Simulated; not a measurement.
# Ir(100) / 2 layers Rh(100) / Ir(100): conductance against the smearing width

A convergence study of Ir(100) / 2 layers Rh(100) / Ir(100) over the smearing width.

Method: plane-wave DFT, PBE, PAW files; ballistic transport by layer matching (Landauer), zero bias.

This is a report of a sequence of runs, with most program output left out.

## Step 1: The starting structure

The cell holds 10 atoms: 8 Ir and 2 Rh. Its edges and angles: a = 2.715 Å, b = 2.715 Å, c = 19.089 Å, α = 90.0°, β = 90.0°, γ = 90.0°. It derives from Ir and Rh. Regions: lead, 8 atoms (8 Ir); films, 2 atoms (2 Rh). The structure is stacked along c, and the current runs across the ab planes.

Coordinates:

```cif
data_structure
_symmetry_space_group_name_H-M 'P 1'
_symmetry_Int_Tables_number 1
_cell_length_a 2.7149
_cell_length_b 2.7149
_cell_length_c 19.0891
_cell_angle_alpha 90.000
_cell_angle_beta 90.000
_cell_angle_gamma 90.000
_cell_volume 140.70
loop_
_atom_site_label
_atom_site_type_symbol
_atom_site_fract_x
_atom_site_fract_y
_atom_site_fract_z
_atom_site_occupancy
Ir1 Ir 0.00000 0.00000 0.05028 1
Ir2 Ir 0.50000 0.50000 0.15085 1
Ir3 Ir 0.00000 0.00000 0.25141 1
Ir4 Ir 0.50000 0.50000 0.35198 1
Rh5 Rh 0.00000 0.00000 0.45113 1
Rh6 Rh 0.50000 0.50000 0.54887 1
Ir7 Ir 0.00000 0.00000 0.64802 1
Ir8 Ir 0.50000 0.50000 0.74859 1
Ir9 Ir 0.00000 0.00000 0.84915 1
Ir10 Ir 0.50000 0.50000 0.94972 1
```

## Step 2: Rung 1

This rung of a ladder sets the smearing width to 0.4 eV, coarser than advised. Energies from -0.27 to 0.27 eV in steps of 0.036 eV cover the slope of the Fermi function at 300 K, so the program can form a conductance.

Input file input.yaml:

```yaml
crystal:
  lattice:
    - [2.7148657757, 0.0, 0.0]
    - [0.0, 2.7148657757, 0.0]
    - [0.0, 0.0, 19.0891263613]
  atoms:
    - { symbol: Ir, position: [0.0, 0.0, 0.0502825526] }
    - { symbol: Ir, position: [0.5, 0.5, 0.1508476577] }
    - { symbol: Ir, position: [0.0, 0.0, 0.2514127629] }
    - { symbol: Ir, position: [0.5, 0.5, 0.3519778681] }
    - { symbol: Rh, position: [0.0, 0.0, 0.4511302103] }
    - { symbol: Rh, position: [0.5, 0.5, 0.5488697897] }
    - { symbol: Ir, position: [0.0, 0.0, 0.6480221319] }
    - { symbol: Ir, position: [0.5, 0.5, 0.7485872371] }
    - { symbol: Ir, position: [0.0, 0.0, 0.8491523423] }
    - { symbol: Ir, position: [0.5, 0.5, 0.9497174474] }
kpoints:
  mp_grid: { grid: [12, 12, 2] }
hamiltonian:
  xc: pbe
scf:
  occupations: { method: fermi_dirac, width: 0.4 }
output:
  transmission:
    leads: [[0, 1]]
    kmesh: [18, 18]
    e_range: [-0.27, 0.27]
    de: 0.036
```

The run is started by

```console
dft run input.yaml --threads 4 --pin off --max-ram 8192MiB --backend cpu --events-out ev --progress --plain --runs-dir out
```

The job ended after 31 s (4 threads of Arm Neoverse V2, shared host; peak memory 0.95 GiB).

The run finished; it serves as a test, and its numbers are not taken as the result.

## Step 3: Rung 2

This rung of a ladder sets the smearing width to 0.2 eV, coarser than advised.

Edit input.yaml of step 2 so:

```diff
@@ -21,3 +21,3 @@
 scf:
-  occupations: { method: fermi_dirac, width: 0.4 }
+  occupations: { method: fermi_dirac, width: 0.2 }
 output:
```

Run time: 30 s. Hardware: 4 threads; peak memory 0.92 GiB; 1.9 min of CPU time.

The run finished; it serves as a test, and its numbers are not taken as the result.

## Step 4: Rung 3

This rung of a ladder sets the smearing width to 0.1 eV.

Edit input.yaml of step 3 so:

```diff
@@ -21,3 +21,3 @@
 scf:
-  occupations: { method: fermi_dirac, width: 0.2 }
+  occupations: { method: fermi_dirac, width: 0.1 }
 output:
```

Wall time 31 s (4 threads); peak memory 0.91 GiB; 1.9 min of CPU time.

This step gave:

- free energy: -108288.4098 eV
- energy at zero smearing: -108288.2614 eV
- Fermi energy: 25.12 eV
- cell area: 7.370 Å²
- step of the lead's potential: 4.2 meV
- ballistic conductance of the lead: 2.00e15 S/m²
- estimated errors of the lead's conductance: 0, 7.6, 2.4 % (band edges, k-mesh, distance from neutral)
- lead conductance per cell: 1.900 G₀
- conductance of the junction: 1.81e15 S/m²
- junction conductance per cell: 1.724 G₀
- estimated errors of the junction's conductance: 0, 0, 6.3, 1.4, 1.8 % (energy step, band edges, k-mesh, leads' steps, distance from neutral)
- area resistance that the stack adds (contact term taken off, spin by spin): 0.05124 fΩ m²

Per spin. Table of transmission, zone mean by energy, zero at the Fermi level:

```tsv
energy (eV)	transmission, zone mean
-0.270	1.70
-0.234	1.68
-0.198	1.69
-0.162	1.67
-0.126	1.66
-0.090	1.65
-0.054	1.66
-0.018	1.68
0.018	1.72
0.054	1.79
0.090	1.83
0.126	1.87
0.162	1.88
0.198	1.92
0.234	1.93
0.270	1.89
```

The lead's potential steps by 4.2 meV from period to period, small in itself. The program estimates the junction's conductance to 6.3 % from the k-mesh, 1.8 % from the leads' distance from neutral and 1.4 % from their steps.

## Step 5: Rung 4

This rung of a ladder sets the smearing width to 0.05 eV.

Edit input.yaml of step 4 so:

```diff
@@ -21,3 +21,3 @@
 scf:
-  occupations: { method: fermi_dirac, width: 0.1 }
+  occupations: { method: fermi_dirac, width: 0.05 }
 output:
```

Wall time 31 s (4 threads); peak memory 0.91 GiB.

Numbers from this step:

```yaml
free_energy: -108288.3039 eV
energy_at_zero_smearing: -108288.2712 eV
fermi_energy: 25.14 eV
step_of_the_lead_s_potential: 4.6 meV
ballistic_conductance_of_the_lead: 2.02e15 S/m²
estimated_errors_of_the_lead_s_conductance: 0, 7.9, 1.5 % (band edges, k-mesh, distance from neutral)
lead_conductance_per_cell: 1.917 G₀
conductance_of_the_junction: 1.82e15 S/m²
junction_conductance_per_cell: 1.727 G₀
estimated_errors_of_the_junction_s_conductance: 0.1, 0, 6.5, 1.3, 1.1 % (energy step, band edges, k-mesh, leads' steps, distance from neutral)
area_resistance_that_the_stack_adds_contact_term_taken_off_spin_by_spin: 0.05473 fΩ m²
```

The conductance of the junction is 1.8e15 S/m², 0.19 % over the 1.8e15 S/m² of the last finished run, within the error estimates, leads' steps apart, of 6.3 and 6.5 %.

## Step 6: Rung 5

This rung of a ladder sets the smearing width to 0.025 eV.

Edit input.yaml of step 5 so:

```diff
@@ -21,3 +21,3 @@
 scf:
-  occupations: { method: fermi_dirac, width: 0.05 }
+  occupations: { method: fermi_dirac, width: 0.025 }
 output:
```

Wall time 31 s (4 threads); peak memory 0.91 GiB.

Numbers from this step:

```
free energy                                                                : -108288.2808 eV
energy at zero smearing                                                    : -108288.2738 eV
step of the lead's potential                                               : 3.8 meV
estimated errors of the lead's conductance                                 : 0, 8.1, 1.1 % (band edges, k-mesh, distance from neutral)
lead conductance per cell                                                  : 1.924 G₀
estimated errors of the junction's conductance                             : 0.1, 0, 6.5, 1.1, 0.9 % (energy step, band edges, k-mesh, leads' steps, distance from neutral)
area resistance that the stack adds (contact term taken off, spin by spin) : 0.05621 fΩ m²
```

The conductance of the junction is 1.8e15 S/m², 0.033 % over the 1.8e15 S/m² of the last finished run, within the error estimates, leads' steps apart, of 6.5 and 6.5 %.

## Step 7: All levels side by side

Times are for 4 threads of Arm Neoverse V2, shared host. The series side by side:

```tsv
no.	rung (eV)	conductance of the junction (S/m²)	area resistance that the stack adds (contact term taken off, spin by spin) (fΩ m²)	time	memory (GiB)
1	0.025	1.82e15	0.05621	31 s	0.91
2	0.05	1.82e15	0.05473	31 s	0.91
3	0.1	1.81e15	0.05124	31 s	0.91
```

The runs together. Table of transmission, zone mean by energy, zero at the Fermi level:

```tsv
energy (eV)	0.025	0.05	0.1
-0.270	1.70	1.70	1.70
-0.234	1.69	1.69	1.68
-0.198	1.69	1.69	1.69
-0.162	1.66	1.67	1.67
-0.126	1.66	1.66	1.66
-0.090	1.63	1.62	1.65
-0.054	1.68	1.67	1.66
-0.018	1.72	1.71	1.68
0.018	1.74	1.73	1.72
0.054	1.79	1.80	1.79
0.090	1.84	1.84	1.83
0.126	1.84	1.83	1.87
0.162	1.87	1.85	1.88
0.198	1.91	1.90	1.92
0.234	1.89	1.91	1.93
0.270	1.88	1.89	1.89
```

## Step 8: Results

```
conductance, smearing width 0.1   : 1.812×10¹⁵ S/m²
conductance, smearing width 0.05  : 1.815×10¹⁵ S/m²
conductance, smearing width 0.025 : 1.816×10¹⁵ S/m²
```

What this shows: Over the ladder the conductance spans 4.3 %. Distance from the last rung (0.025, 31 s): 0.4: 4.1 % in 31 s; 0.2: 1.2 % in 30 s; 0.1: 0.23 % in 31 s; 0.05: 0.033 % in 31 s. From 0.2 on, every rung lies within 2 % of the last, and the time hardly differs. That rung is coarser than advised, so other results of it aren't to be trusted. The area resistance, a difference of two terms and so more sensitive, spans 0.0512 to 0.0562 fΩ m² over the rungs at advised settings. The last rung is a reference, not a proven limit, and errors from the settings that all rungs share don't show in this ladder. Spin-orbit coupling is left out, which matters for Ir. Rh(100) is stretched by 0.95 % in plane to fit Ir(100), at its own atomic volume.

[Logs are printed without paths, hosts, clocks, repeated set-up lines and the standing remarks that a program may print on its own settings, such as how far it seeks lower states.]

[Hosts, paths, dates, database ids (printed as entryN), source tags and the programs' standing remarks are cut or masked in the printed files.]
